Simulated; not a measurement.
# Y2ScSi6 (Y on 67 % of the Sc sites, one arrangement): spectral function in the small cell's zone, part 4 of 4

Wanted: the spectral function A(k,E) of Y2ScSi6 (Y on 67 % of the Sc sites, one arrangement) along the parent's path.

DFT, PBE, plane-wave PAW, default files, scalar-relativistic.

So far. Step 3 (Unfolding onto the small cell): The largest force component on a free atom is 0.010 eV/Å, so the atoms are at rest for these settings too. At the Fermi level the DOS is 9.39 states/eV a cell, and on the broadened curves Si 3p holds 36 % of the total there.

The structure was built from a prototype and need not be the compound's stable phase.

**4. Before relaxation (continued)**

Maxima picked by a test of local sharpness, so broad peaks and shoulders can be missing; peaks within 0.45 eV of a curve's cut are left out. Valence peaks, by row, the first 40 of 47 rows:

```
photon energy (eV)  binding energy (eV)  height (% of the maximum within 13 eV)  main shell  its share (%)
              21.2                 10.7                                   16.82        Y 4d           69.6
              21.2                 8.65                                   13.94        Y 4d           64.8
              21.2                  7.6                                   10.77        Y 4d          65.43
              21.2                  6.3                                    14.5        Y 4d          63.75
              21.2                  4.9                                    30.5        Y 4d          64.54
              21.2                 3.35                                   69.23        Y 4d           68.5
              21.2                  2.6                                   64.09        Y 4d          75.47
              21.2                  2.2                                   77.27        Y 4d          74.47
              21.2                  1.6                                     100        Y 4d          72.16
              21.2                 0.55                                   65.59        Y 4d          64.72
              21.2                 0.15                                   91.35        Y 4d          64.36
              40.8                22.55                                   356.7        Y 4p          99.23
              40.8                10.75                                   25.82       Si 3s          46.03
              40.8                 8.65                                   21.46       Si 3s          34.42
              40.8                  7.6                                   15.85       Si 3p          33.37
              40.8                  4.9                                    40.2       Si 3p          51.83
              40.8                 3.35                                      75       Sc 3d          41.98
              40.8                  2.6                                   56.72       Sc 3d          48.98
              40.8                  2.1                                   69.56       Sc 3d          56.26
              40.8                 1.55                                   92.12       Sc 3d          60.29
              40.8                 0.55                                   72.61       Sc 3d          57.55
              40.8                 0.15                                     100       Sc 3d           60.8
              1487                 28.5                                   605.6       Sc 3p          98.55
              1487                22.55                                    1932        Y 4p          99.52
              1487                10.75                                   91.92       Si 3s          78.74
              1487                 8.65                                   64.18       Si 3s           70.1
              1487                  7.6                                   43.08       Si 3s          65.55
              1487                 6.35                                   42.52       Si 3s           42.7
              1487                 4.95                                   60.24       Si 3p          46.96
              1487                  3.4                                   77.02        Y 4d          45.63
              1487                  2.6                                   57.37        Y 4d          63.84
              1487                 2.25                                   66.02        Y 4d          66.28
              1487                  1.6                                   78.06        Y 4d             70
              1487                 0.15                                     100        Y 4d          44.51
              9252                 28.5                                   258.1       Sc 3p          95.82
              9252                22.55                                    2466        Y 4p          99.75
              9252                 11.6                                   91.82       Si 3s          86.23
              9252                 10.8                                     100       Si 3s          90.14
              9252                 8.65                                   63.81       Si 3s          87.83
              9252                  7.6                                   40.72       Si 3s          86.38
```

Spectra as before, but with a recipe of its own (widths, and in some runs the light), which changes peak heights and what is resolved: Gaussian 0.15 eV, Lorentzian 0.05 eV plus 0.03 times the binding energy, unpolarised light, analyser at 54.7°, Fermi edge at 300 K; some photon energies differ too.

Levels are drawn here with a half width of 0.15 eV, so heights of A(k,E) don't compare between steps with other widths.

The two runs compared:

```csv
quantity,this run,base run,difference
DOS at the Fermi level (states/eV/cell),9.5062,9.3901,0.116
```

**5. Another try**

In this try the input is made faulty on purpose, to show what that does.

This step: DFT, PBE, plane-wave PAW, default files, scalar-relativistic; changed: crystal.atoms[0].spin = 2.0, scf.max_iter = 60.

File input.yaml:

```yaml
crystal:
  lattice:
    - [5.668125, 3.2724934946, 0.0]
    - [5.668125, -3.2724934946, -4.03875]
    - [-5.668125, 3.2724934946, -4.03875]
  atoms:
    - { symbol: "Y", position: [-0.0014768836, 0.5014768836, 0.4985231164], spin: 2.0 }
    - { symbol: Sc, position: [0.0009325328, -0.0009325328, 0.0009325328] }
    - { symbol: "Y", position: [0.3333333333, 0.1666666667, 0.8333333333] }
    - { symbol: "Y", position: [0.3333333333, 0.6666666667, 0.3333333333] }
    - { symbol: Sc, position: [0.6657341339, 0.3342658661, 0.6657341339] }
    - { symbol: "Y", position: [0.6681435502, 0.8318564498, 0.1681435502] }
    - { symbol: Si, position: [0.3332187887, 0.251673078, 0.2522075749] }
    - { symbol: Si, position: [0.3332187887, 0.7477924251, 0.748326922] }
    - { symbol: Si, position: [0.6674395737, 0.9282487667, 0.5949154334] }
    - { symbol: Si, position: [0.6674395737, 0.4050845666, 0.0717512333] }
    - { symbol: Si, position: [-0.0006490416, 0.0816602554, 0.4144590917] }
    - { symbol: Si, position: [-0.0006490416, 0.5855409083, 0.9183397446] }
    - { symbol: Si, position: [0.333447878, 0.0816602554, 0.4144590917] }
    - { symbol: Si, position: [0.333447878, 0.5855409083, 0.9183397446] }
    - { symbol: Si, position: [0.6673157083, 0.7477924251, 0.748326922] }
    - { symbol: Si, position: [0.6673157083, 0.251673078, 0.2522075749] }
    - { symbol: Si, position: [-0.0007729071, 0.9282487667, 0.5949154334] }
    - { symbol: Si, position: [-0.0007729071, 0.4050845666, 0.0717512333] }
kpoints:
  mp_grid: { grid: [6, 6, 6] }
scf:
  occupations: { method: fermi_dirac, width: 0.05 }
  n_extra_bands: 20
  max_iter: 60
hamiltonian:
  xc: pbe
  pseudopotentials: { kind: paw }
output:
  forces: true
  stress: true
  eigenstates:
    kpoints:
      - [0.0, 0.0, 0.0]
      - [0.25, 0.125, -0.125]
      - [0.5, 0.25, -0.25]
      - [-0.25, 0.375, -0.375]
      - [0.0, 0.5, -0.5]
      - [-5.0e-07, 0.25, -0.25]
      # [... 10 more points ...]
      - [-5.0e-07, -0.25, 0.25]
      - [-1.0e-06, -0.5, -0.5]
    e_range: [-9.0, 4.0]
    unfold: { supercell_matrix: [[2, 1, 0], [1, -1, -1], [-1, 1, -1]] }
```

The run is started by

```console
> dft run input.yaml --threads 4 --pin off --max-ram 12288MiB --backend cpu --events-out ev --progress --plain --runs-dir out
```

Numbers of over 12 decimals in the logs are rounded to 6 here.

Log:

```text
Error: inconsistent input (magnetization.spin_polarized): false but per-atom `spin:`, `per_species`, `initial_magnetization`, `magnetic_field`, or `spin_locking` is set
```

Wall time 0.03 s (4 threads of Arm Neoverse V1, shared host); peak memory 0.031 GiB.

The run ended with an error.

The program's message: “Error: inconsistent input (magnetization.spin_polarized): false but per-atom `spin:`, `per_species`, `initial_magnetization`, `magnetic_field`, or `spin_locking` is set”

The change that led to it: crystal.atoms[0].spin = 2.0.

**6. Results**

| Property | Result |
| --- | --- |
| least gap of the main run, on its meshes and path | under 0.05 eV or none |
| weight of the stored levels near the edges (6 eV each way at most) held by levels of under half a state | 20 %, in 12.2 levels a point |
| strongest listed peak within 13 eV of the zero, at 1486.7 eV | 10.9 eV binding, mostly Si 3s |
| strongest listed peak within 13 eV of the zero, at 21.2 eV | 1.6 eV binding, mostly Y 4d |
| Sc 3d centre of the filled part | -2.81 eV (2.1 states an atom) |

In words: In Y2ScSi6 (Y on 67 % of the Sc sites, one arrangement), 66 % of the unfolded weight of the stored levels near the edges (6 eV each way at most) lies in levels of weight 0.8 or more, which follow one band of the small cell, and 20 % in levels under 0.5; close or degenerate levels can share a band's weight without a visible splitting, and the cell has no clear gap on its mesh. At 21.2 eV the valence spectrum has its highest listed peaks within 10.8 eV at 0.2 eV (Y 4d), 1.6 eV (Y 4d) and 3.2 eV (Y 4d). At 1486.7 eV the valence spectrum has its highest listed peaks within 13 eV at 0.3 eV (mixed, Si 3s leading), 1.6 eV (Y 4d), 3.5 eV (mixed, Y 4d leading), 8.7 eV (Si 3s) and 10.9 eV (Si 3s), and the deeper Y 4p line at 22.6 eV is higher still (without the spin–orbit splitting that a measurement shows). The shell named is the one with most of the intensity, cross sections included, not always the one with most states there. Point labels of the unfolded spectra are those of the small cell's ideal zone; band tables of other cells use their own zones, and a strained cell shifts the points a little. One cell of 18 atoms and one direction of each star were sampled; over many such cells the split levels would merge into broadened bands.

[Logs are printed without paths, hosts, clocks, repeated set-up lines and the standing remarks that a program may print on its own settings, such as how far it seeks lower states.]

[Hosts, paths, dates, database ids (printed as entryN), source tags and the programs' standing remarks are cut or masked in the printed files.]

[Maps of the electrostatic potential energy from the program leave out the sawtooth potential of an applied field or a dipole correction, so their vacuum need not be flat; work functions include it.]
